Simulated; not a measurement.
An input for the program (Hf2CO2/Hf2CO2 (MXene multilayer)):

```yaml
crystal:
  lattice:
    - [3.2976066903, 0.0, 0.0]
    - [-1.6488033452, 2.8558111655, 0.0]
    - [0.0, 0.0, 44.8]
  atoms:
    - { symbol: C, position: [0.0, 0.0, 0.4307675637] }
    - { symbol: Hf, position: [0.3333333333, 0.6666666667, 0.4614024845] }
    - { symbol: Hf, position: [0.6666666667, 0.3333333333, 0.4001928787] }
    - { symbol: O, position: [0.6666666667, 0.3333333333, 0.4808278498] }
    - { symbol: O, position: [0.3333333333, 0.6666666667, 0.379651589] }
    - { symbol: C, position: [0.0, 0.0, 0.5692324363] }
    - { symbol: Hf, position: [0.3333333333, 0.6666666667, 0.5998071213] }
    - { symbol: Hf, position: [0.6666666667, 0.3333333333, 0.5385975155] }
    - { symbol: O, position: [0.6666666667, 0.3333333333, 0.620348411] }
    - { symbol: O, position: [0.3333333333, 0.6666666667, 0.5191721502] }
  periodic: [true, true, false]
kpoints:
  mp_grid: { grid: [6, 6, 1] }
hamiltonian:
  xc: pbe
scf:
  occupations: { method: fixed }
  convergence: { dr2_threshold: 1.0e-10 }
gw:
  n_empty_bands: 289
  ecut_chi: 45.0
  qp_bands: [v3, c3]
  qp_kpoints: band_edges
  screening: { model: contour_deformation }
```

```sh
dft run input.yaml --threads 4 --pin off --max-ram 17510MiB --backend cpu --events-out ev --progress --plain --runs-dir out
```

Q: Estimate wall time and host memory on 4 threads of Arm Neoverse V2, shared host.

It took 2.8 min; on shared hardware allow 85 s to 5.6 min. Peak host memory was 2.5 GiB. The sizes that set the cost: 8393 plane waves a state, 7 irreducible k points, 357 bands summed, 271 plane waves in the screening and 13 SCF cycles.

The screening grows as filled bands × empty bands × pairs of k points, times the square of the screening basis for the matrix.

[Paths, hosts, dates, memory and timing lines, banners, echoed tables and standing remarks are left out of the program output.]

[Logs are printed without paths, hosts, clocks, repeated set-up lines and the standing remarks that a program may print on its own settings, such as how far it seeks lower states.]

[Runs of the session that timed out or met a known fault of the program may be left out.]

[Cells called generated may have been cut or substituted from an entry of the Crystallography Open Database or the Materials Project.]

[Hosts, paths, dates, database ids (printed as entryN), source tags and the programs' standing remarks are cut or masked in the printed files.]
